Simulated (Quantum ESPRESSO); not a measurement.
# Calculated records

## Work function and surface energy of Ca(110) against thickness

The cell holds 8 atoms: 8 Ca. Its edges and angles: a = 5.580 Å, b = 3.946 Å, c = 28.810 Å, α = 90.0°, β = 90.0°, γ = 90.0°. It derives from Ca. Vacuum lies along c.

```
method                                                   : plane-wave DFT, PBE, GBRV ultrasoft pseudopotentials (and 1 further level or step)
program                                                  : Quantum ESPRESSO 7.5
settings of one run                                      : cutoff 40 Ry, smearing, Marzari-Vanderbilt smearing, smearing width 0.02 Ry, SCF threshold 1.00e-7, metal on, maxstep 100, builder fcc110, a 5.58, (3, 4, 5, 6, 7, 8) layers, vacuum 7.5, k 6, k2 8, gbrv-pbe-1.5 potentials, 6×8×1 k-mesh, assume isolated esm, esm bc bc1
cost                                                     : 3 runs, 45 min in all on 4 MPI ranks of Arm Neoverse V2, shared host (the runs of this entry)
notes                                                    : The slabs are cut from the bulk at the tabulated lattice constant and not relaxed; the surface energy comes from a straight line through the energies of all but the thinnest slab.
work function of the thickest slab, PBE, GBRV ultrasoft  : 2.79 eV
unrelaxed surface energy, PBE, GBRV ultrasoft            : 0.53 J/m²
work function of the thickest slab, PBE, SSSP efficiency : 2.79 eV
unrelaxed surface energy, PBE, SSSP efficiency           : 0.53 J/m²
```

The thickest slab gives a work function of 2.79 eV and the series an unrelaxed surface energy of 0.53 J/m² (PBE, GBRV ultrasoft). The work function swings by 0.07 eV over 3 to 8 layers and by 0.02 eV over the last step; confined states crossing the Fermi level and the finite mesh both contribute.

[Logs are printed without paths, hosts, clocks, repeated set-up lines and the standing remarks that a program may print on its own settings, such as how far it seeks lower states.]

[Hosts, paths, dates, database ids (printed as entryN), source tags and the programs' standing remarks are cut or masked in the printed files.]

[Maps of the electrostatic potential energy from the unnamed code leave out the sawtooth potential of an applied field or a dipole correction, so their vacuum need not be flat; planar profiles and work functions include it.]
